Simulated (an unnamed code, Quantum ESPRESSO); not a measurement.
# Ir(100), 5 layers, one monolayer of Co on bridge sites: vacuum level and surface dipole, part 7 of 10

Wanted: work functions and the surface dipole of Ir(100), 5 layers, one monolayer of Co on bridge sites at several levels, with their cost.

Quantum ESPRESSO 7.5; plane-wave DFT, PBE, GBRV ultrasoft pseudopotentials; geometry and cross-check by the unnamed code with PAW datasets.

So far. Step 11 (Ground state, with startingpot = atomic): The message: “c_bands (1): too many bands are not converged”. The message is a late symptom: the SCF loop had diverged, with an estimated accuracy of 4.76e+04 Ry in its last cycle. Step 13 (Ground state: vdW-DF-cx, GBRV ultrasoft): The upper face goes from 4.353 eV (PBE, GBRV) to 4.512 eV, a change of +0.158 eV.

## (14) SCF with pw.x: PBE, SPMS norm-conserving

Level of this step: plane-wave DFT, PBE, SPMS norm-conserving pseudopotentials (Quantum ESPRESSO 7.5).

Contents of spms-pbe.in:

```
&control
  prefix = 'spms-pbe'
  outdir = './out'
  pseudo_dir = './pseudo'
  calculation = 'scf'
  tprnfor = .true.
/
&system
  ibrav = 0
  nat = 6
  ntyp = 2
  ecutwfc = 60
  ecutrho = 240
  occupations = 'smearing'
  smearing = 'mv'
  degauss = 0.02
  assume_isolated = 'esm'
  esm_bc = 'bc1'
/
&electrons
  conv_thr = 1e-07
  mixing_beta = 0.4
  electron_maxstep = 120
  mixing_mode = 'local-TF'
/
ATOMIC_SPECIES
  Ir  192.2170  77_Ir_17_2.5_2.6_pbe_n_v1.0.upf
  Co  58.9332  27_Co_17_1.6_2.2_pbe_n_v1.0.upf
CELL_PARAMETERS angstrom
  2.71529003980000 0.00000000000000 0.00000000000000
  0.00000000000000 2.71529003980000 0.00000000000000
  0.00000000000000 0.00000000000000 26.68000000000000
ATOMIC_POSITIONS crystal
  Ir  0.000000000000 0.000000000000 -0.181805035141
  Ir  0.500000000000 0.500000000000 -0.109841017141
  Ir  0.000000000000 0.000000000000 -0.037876999141
  Ir  0.500000000000 0.500000000000 0.036416219551
  Ir  0.000000000000 0.000000000000 0.108221843622
  Co  0.500000000000 0.000000000000 0.181805035141
K_POINTS automatic
  10 10 1 0 0 0
```

Run with:

```
$ OMP_NUM_THREADS=1 mpirun -n 4 pw.x -nk 4 -in spms-pbe.in > spms-pbe.out
```

What it wrote:

```text
[banner, memory and clock lines left out]
Program PWSCF v.7.5 starts
[citation notice left out]

[...]
Message from routine setup:
[...]
bravais-lattice index     =            0
     lattice parameter (alat)  =       5.1312  a.u.
     unit-cell volume          =    1327.4399 (a.u.)^3
     number of atoms/cell      =            6
     number of atomic types    =            2
     number of electrons       =       102.00
     number of Kohn-Sham states=           61
     kinetic-energy cutoff     =      60.0000  Ry
     charge density cutoff     =     240.0000  Ry
     scf convergence threshold =      1.0E-07
     mixing beta               =       0.4000
     number of iterations used =            8  local-TF  mixing
     Exchange-correlation= PBE
                           (   1   4   3   4   0   0   0)

     Effective Screening Medium Method
     Boundary Conditions: Vacuum-Slab-Vacuum
     total charge in unit cell        =   0.0000
     grid points for fit at edges     =        4

[...]
PseudoPot. # 1 for Ir read from file:
     ./pseudo/77_Ir_17_2.5_2.6_pbe_n_v1.0.upf
     Pseudo is Norm-conserving + core correction, Zval = 17.0
     Generated using ONCVPSP code by D. R. Hamann
     Using radial grid of 1312 points,  8 beta functions with:
                l(1) =   0
                l(2) =   0
                l(3) =   1
                l(4) =   1
                l(5) =   2
                l(6) =   2
                l(7) =   3
                l(8) =   3

     PseudoPot. # 2 for Co read from file:
     ./pseudo/27_Co_17_1.6_2.2_pbe_n_v1.0.upf
     Pseudo is Norm-conserving + core correction, Zval = 17.0
     Generated using ONCVPSP code by D. R. Hamann
     Using radial grid of 1394 points,  6 beta functions with:
                l(1) =   0
                l(2) =   0
                l(3) =   1
                l(4) =   1
                l(5) =   2
                l(6) =   2

     atomic species   valence    mass     pseudopotential
     Ir               17.00   192.21700     Ir( 1.00)
     Co               17.00    58.93320     Co( 1.00)

      4 Sym. Ops. (no inversion) found

[...]
number of k points=    36  Marzari-Vanderbilt smearing, width (Ry)=  0.0200
[...]
Dense  grid:    83457 G-vectors     FFT dimensions: (  25,  25, 250)

     Initial potential from superposition of free atoms

     starting charge     101.9989, renormalised to     102.0000

     negative rho (up, down):  3.517E-06 0.000E+00
     Starting wfcs are   60 randomized atomic wfcs +    1 random wfcs

     Self-consistent Calculation

     iteration #  1     ecut=    60.00 Ry     beta= 0.40
     Davidson diagonalization with overlap
     ethr =  1.00E-02,  avg # of iterations =  8.5

     negative rho (up, down):  2.230E-06 0.000E+00

     total energy              =   -1408.72993101 Ry
     estimated scf accuracy    <      11.77070331 Ry

     iteration #  2     ecut=    60.00 Ry     beta= 0.40
[...]
total energy              =   -1408.76252296 Ry
     estimated scf accuracy    <      44.05988814 Ry

     iteration #  3     ecut=    60.00 Ry     beta= 0.40
[...]
total energy              =   -1409.12708839 Ry
     estimated scf accuracy    <       1.04332140 Ry

     iteration #  4     ecut=    60.00 Ry     beta= 0.40
[...]
total energy              =   -1409.15074460 Ry
     estimated scf accuracy    <       0.09195845 Ry

     iteration #  5     ecut=    60.00 Ry     beta= 0.40
[...]
c_bands:  1 eigenvalues not converged
     c_bands:  2 eigenvalues not converged
     c_bands:  1 eigenvalues not converged
     c_bands:  1 eigenvalues not converged
     c_bands:  2 eigenvalues not converged
[...]
total energy              =   -1409.26131863 Ry
     estimated scf accuracy    <       1.50049531 Ry

     iteration #  6     ecut=    60.00 Ry     beta= 0.40
[...]
total energy              =   -1409.28954063 Ry
     estimated scf accuracy    <       0.15372333 Ry

[...]
iteration # 31     ecut=    60.00 Ry     beta= 0.40
[...]
negative rho (up, down):  6.568E-07 0.000E+00

[...]
total energy              =   -1409.26055415 Ry
     estimated scf accuracy    <       0.00000639 Ry

     iteration # 32     ecut=    60.00 Ry     beta= 0.40
[...]
negative rho (up, down):  4.492E-07 0.000E+00

[...]
total energy              =   -1409.26058009 Ry
     estimated scf accuracy    <       0.00002288 Ry

     iteration # 33     ecut=    60.00 Ry     beta= 0.40
[...]
total energy              =   -1409.26054289 Ry
     estimated scf accuracy    <       0.00000069 Ry

     iteration # 34     ecut=    60.00 Ry     beta= 0.40
[...]
c_bands:  1 eigenvalues not converged
[...]
End of self-consistent calculation

          k = 0.0000 0.0000 0.0000 ( 10381 PWs)   bands (ev):

   -99.4469 -97.9463 -97.8937 -97.8402 -97.7664 -97.1507 -62.8486 -62.6924
   -62.5658 -54.9621 -54.8188 -54.5599 -54.5580 -54.5576 -54.4926 -54.4858
   -54.3829 -54.3667 -54.3616 -54.2877 -54.2524 -53.7832 -53.7290 -53.7192
   -15.4359 -14.2291 -12.7415 -12.4315 -11.8904 -11.8382 -11.3315 -10.3874
    -9.9465  -9.5260  -8.9147  -8.4454  -8.3748  -7.8430  -7.6210  -7.5149
    -7.3081  -6.7917  -6.7161  -6.4387  -6.3979  -6.0413  -5.8279  -5.7800
    -5.5398  -5.4704  -5.4432  -4.9808  -4.6963  -4.5870  -4.3331  -4.2887
    -4.2452  -3.9379  -3.7514  -3.6435  -3.3775

          k = 0.0000 0.1000 0.0000 ( 10411 PWs)   bands (ev):

   -99.4464 -97.9437 -97.8909 -97.8390 -97.7648 -97.1487 -62.8480 -62.6919
   -62.5721 -54.9484 -54.8227 -54.6198 -54.5801 -54.5496 -54.4872 -54.4833
   -54.4228 -54.3659 -54.3656 -54.2880 -54.2857 -53.7807 -53.7661 -53.7166
   -15.1546 -13.9858 -12.5356 -12.2344 -11.6766 -11.6305 -11.1228 -10.2461
    -9.8774  -9.4192  -8.7943  -8.4628  -8.3684  -8.0437  -7.8595  -7.7726
    -7.2296  -6.9021  -6.8980  -6.4162  -6.2493  -6.0353  -6.0128  -6.0105
    -5.8604  -5.4349  -5.4340  -5.0763  -5.0043  -4.9507  -4.4891  -4.2883
    -4.2250  -3.9741  -3.6214  -3.3148  -1.8128

[...]
the Fermi energy is    -4.9364 ev

!    total energy              =   -1409.26052508 Ry
     estimated scf accuracy    <       0.00000007 Ry
     smearing contrib. (-TS)   =       0.00205026 Ry
     internal energy E=F+TS    =   -1409.26257534 Ry

     The total energy is F=E-TS. E is the sum of the following terms:
     one-electron contribution =   35846.30354037 Ry
     hartree contribution      =  -17961.63995496 Ry
     xc contribution           =    -247.64519429 Ry
     ewald contribution        =  -19046.28096647 Ry

     convergence has been achieved in  34 iterations

     Forces acting on atoms (cartesian axes, Ry/au):

     atom    1 type  1   force =     0.00000000    0.00000000    0.02634345
     atom    2 type  1   force =     0.00000000    0.00000000   -0.03343551
     atom    3 type  1   force =     0.00000000    0.00000000    0.00711871
     atom    4 type  1   force =     0.00000000    0.00000000    0.00216449
     atom    5 type  1   force =     0.00000000    0.00000000    0.00278301
     atom    6 type  2   force =     0.00000000    0.00000000   -0.00487685

     Total force =     0.043575     Total SCF correction =     0.002186

[...]
```

Numbers from this step:

| Quantity | Value |
| --- | --- |
| free energy | -19173.9662 eV |
| Fermi energy | -4.936 eV |
| vacuum line at the lower end of the cell, over the Fermi level | 5.553 eV |
| vacuum line at the upper end of the cell, over the Fermi level | 4.320 eV |

Electrostatic potential energy of an electron; zero at the Fermi level. Potential energy, planar mean against z:

```tsv
z (Å)	potential energy, planar mean (eV)
-13.0	5.55
-12.5	5.55
-12.0	5.55
-11.5	5.55
-11.0	5.55
-10.5	5.55
-10.0	5.55
-9.5	5.55
-9.0	5.55
-8.5	5.55
-8.0	5.54
-7.5	5.50
-7.0	5.35
-6.5	4.74
-6.0	2.32
-5.5	-3.55
-5.0	-7.87
-4.5	-7.20
-4.0	-4.00
-3.5	-6.12
-3.0	-8.73
-2.5	-7.35
-2.0	-4.29
-1.5	-6.81
-1.0	-8.71
-0.5	-6.52
0.0	-3.58
0.5	-6.87
1.0	-8.75
1.5	-6.56
2.0	-4.40
2.5	-7.47
3.0	-8.40
3.5	-4.81
4.0	-1.23
4.5	-11.2
5.0	-20.5
5.5	-2.21
6.0	2.41
6.5	3.76
7.0	4.15
7.5	4.27
8.0	4.30
8.5	4.32
9.0	4.32
9.5	4.32
10.0	4.32
10.5	4.32
11.0	4.32
11.5	4.32
12.0	4.32
12.5	4.32
13.0	4.32
```

The upper face goes from 4.353 eV (PBE, GBRV) to 4.320 eV, a change of -0.034 eV from the pseudopotentials and their cutoffs.

## (15) Self-consistent run, with startingpot = atomic

Level of this step: plane-wave DFT, PW91, GBRV ultrasoft pseudopotentials made under PBE (Quantum ESPRESSO 7.5). input_dft overrides the functional of the files.

gbrv-pw91.try.in, as its differences from the input of step 14:

```diff
@@ -1,3 +1,3 @@
 &control
-  prefix = 'spms-pbe'
+  prefix = 'gbrv-pw91'
   outdir = './out'
@@ -11,4 +11,5 @@
   ntyp = 2
-  ecutwfc = 60
-  ecutrho = 240
+  ecutwfc = 40
+  ecutrho = 200
+  input_dft = 'pw91'
   occupations = 'smearing'
@@ -26,4 +27,4 @@
 ATOMIC_SPECIES
-  Ir  192.2170  77_Ir_17_2.5_2.6_pbe_n_v1.0.upf
-  Co  58.9332  27_Co_17_1.6_2.2_pbe_n_v1.0.upf
+  Ir  192.2170  ir_pbe_v1.2.uspp.F.UPF
+  Co  58.9332  co_pbe_v1.2.uspp.F.UPF
 CELL_PARAMETERS angstrom
```

Run with:

```
$ OMP_NUM_THREADS=1 mpirun -n 4 pw.x -nk 4 -in gbrv-pw91.try.in > gbrv-pw91.try.out
```

What it wrote:

```text
[banner, memory and clock lines left out]
Program PWSCF v.7.5 starts

          URL

     IMPORTANT: XC functional enforced from input :
     Exchange-correlation= PW91
                           (   1   4   2   2   0   0   0)
     Any further DFT definition will be discarded
     Please, verify this is what you really want

     Message from routine setup:
     using ibrav=0 with symmetry is DISCOURAGED, use correct ibrav instead

     G-vector sticks info

     bravais-lattice index     =            0
     lattice parameter (alat)  =       5.1312  a.u.
     unit-cell volume          =    1327.4399 (a.u.)^3
     number of atoms/cell      =            6
     number of atomic types    =            2
     number of electrons       =        92.00
     number of Kohn-Sham states=           55
     kinetic-energy cutoff     =      40.0000  Ry
     charge density cutoff     =     200.0000  Ry
     scf convergence threshold =      1.0E-07
     mixing beta               =       0.4000
     number of iterations used =            8  local-TF  mixing
     Exchange-correlation= PW91
                           (   1   4   2   2   0   0   0)

     Effective Screening Medium Method
     Boundary Conditions: Vacuum-Slab-Vacuum
     total charge in unit cell        =   0.0000
     grid points for fit at edges     =        4

     celldm(1)=   5.131155  celldm(2)=   0.000000  celldm(3)=   0.000000
     celldm(4)=   0.000000  celldm(5)=   0.000000  celldm(6)=   0.000000

     crystal axes: (cart. coord. in units of alat)
               a(1) = (   1.000000   0.000000   0.000000 )
               a(2) = (   0.000000   1.000000   0.000000 )
               a(3) = (   0.000000   0.000000   9.825838 )

     reciprocal axes: (cart. coord. in units 2 pi/alat)
               b(1) = (  1.000000  0.000000  0.000000 )
               b(2) = (  0.000000  1.000000  0.000000 )
               b(3) = (  0.000000  0.000000  0.101772 )

     PseudoPot. # 1 for Ir read from file:
     ./pseudo/ir_pbe_v1.2.uspp.F.UPF
     Pseudo is Ultrasoft + core correction, Zval = 15.0
     Generated by new atomic code, or converted to UPF format
     Using radial grid of  983 points,  7 beta functions with:
                l(1) =   0
                l(2) =   0
                l(3) =   1
                l(4) =   1
                l(5) =   1
                l(6) =   2
                l(7) =   2
     Q(r) pseudized with  8 coefficients,  rinner =    1.400   1.400   1.400
                                                       1.400   1.400

     PseudoPot. # 2 for Co read from file:
     ./pseudo/co_pbe_v1.2.uspp.F.UPF
     Pseudo is Ultrasoft + core correction, Zval = 17.0
     Generated by new atomic code, or converted to UPF format
     Using radial grid of  863 points,  6 beta functions with:
                l(1) =   0
                l(2) =   0
                l(3) =   1
[...]
Davidson diagonalization with overlap
     c_bands:  3 eigenvalues not converged
     c_bands:  1 eigenvalues not converged
     ethr =  1.00E-02,  avg # of iterations = 15.2

     negative rho (up, down):  3.997E+01 0.000E+00

     total energy              =   -5658.02648057 Ry
     estimated scf accuracy    <   34771.09444698 Ry

     iteration #  9     ecut=    40.00 Ry     beta= 0.40
     Davidson diagonalization with overlap
     c_bands:  4 eigenvalues not converged
     c_bands:  5 eigenvalues not converged
     c_bands:  1 eigenvalues not converged
     ethr =  1.00E-02,  avg # of iterations = 53.1

     negative rho (up, down):  3.772E+01 0.000E+00

     total energy              =   -9234.62697041 Ry
     estimated scf accuracy    <   39599.99617892 Ry

     iteration # 10     ecut=    40.00 Ry     beta= 0.40
     Davidson diagonalization with overlap
     c_bands:  1 eigenvalues not converged
     c_bands:  3 eigenvalues not converged
     c_bands:  1 eigenvalues not converged
     c_bands:  2 eigenvalues not converged
     ethr =  1.00E-02,  avg # of iterations = 12.0

     negative rho (up, down):  1.646E+02 0.000E+00

     total energy              =   24174.21772936 Ry
     estimated scf accuracy    <   40918.28943796 Ry

     iteration # 11     ecut=    40.00 Ry     beta= 0.40
     Davidson diagonalization with overlap
     ethr =  1.00E-02,  avg # of iterations = 96.3

     negative rho (up, down):  2.888E+01 0.000E+00

     total energy              =     395.28251492 Ry
     estimated scf accuracy    <   14084.74162009 Ry

     iteration # 12     ecut=    40.00 Ry     beta= 0.40
     Davidson diagonalization with overlap
     c_bands:  3 eigenvalues not converged
     c_bands:  1 eigenvalues not converged
     ethr =  1.00E-02,  avg # of iterations = 77.8

     negative rho (up, down):  6.377E+01 0.000E+00

     total energy              =   -6343.23149318 Ry
     estimated scf accuracy    <   18148.90979625 Ry

     iteration # 13     ecut=    40.00 Ry     beta= 0.40
     Davidson diagonalization with overlap
     c_bands:  5 eigenvalues not converged
     c_bands:  1 eigenvalues not converged
     c_bands:  3 eigenvalues not converged
     c_bands:  4 eigenvalues not converged
     ethr =  1.00E-02,  avg # of iterations = 64.4

     negative rho (up, down):  1.576E+02 0.000E+00

     total energy              =  -44245.67628664 Ry
     estimated scf accuracy    <   42196.37936411 Ry

     iteration # 14     ecut=    40.00 Ry     beta= 0.40
     Davidson diagonalization with overlap
     c_bands:  1 eigenvalues not converged
     ethr =  1.00E-02,  avg # of iterations = 25.3

     negative rho (up, down):  1.374E+02 0.000E+00

     total energy              =  -42490.61920223 Ry
     estimated scf accuracy    <   37070.06520699 Ry

     iteration # 15     ecut=    40.00 Ry     beta= 0.40
     Davidson diagonalization with overlap
     c_bands:  2 eigenvalues not converged
     c_bands:  1 eigenvalues not converged
     c_bands:  1 eigenvalues not converged
     ethr =  1.00E-02,  avg # of iterations = 17.6

     negative rho (up, down):  9.780E+01 0.000E+00

     total energy              =  -32566.63475904 Ry
     estimated scf accuracy    <   34153.72115778 Ry

     iteration # 16     ecut=    40.00 Ry     beta= 0.40
     Davidson diagonalization with overlap
[MPI's abort notice left out]

"abort". This may have caused other processes in the application to be
terminated by signals sent by prterun (as reported here).
```

This try failed: “exit 1”.

The message is a late symptom: the SCF loop had diverged, with an estimated accuracy of 3.42e+04 Ry in its last cycle.

[end of part 7 of 10]

[Logs are printed without paths, hosts, clocks, repeated set-up lines and the standing remarks that a program may print on its own settings, such as how far it seeks lower states.]

[Hosts, paths, dates, database ids (printed as entryN), source tags and the programs' standing remarks are cut or masked in the printed files.]

[Maps of the electrostatic potential energy from the unnamed code leave out the sawtooth potential of an applied field or a dipole correction, so their vacuum need not be flat; planar profiles and work functions include it.]
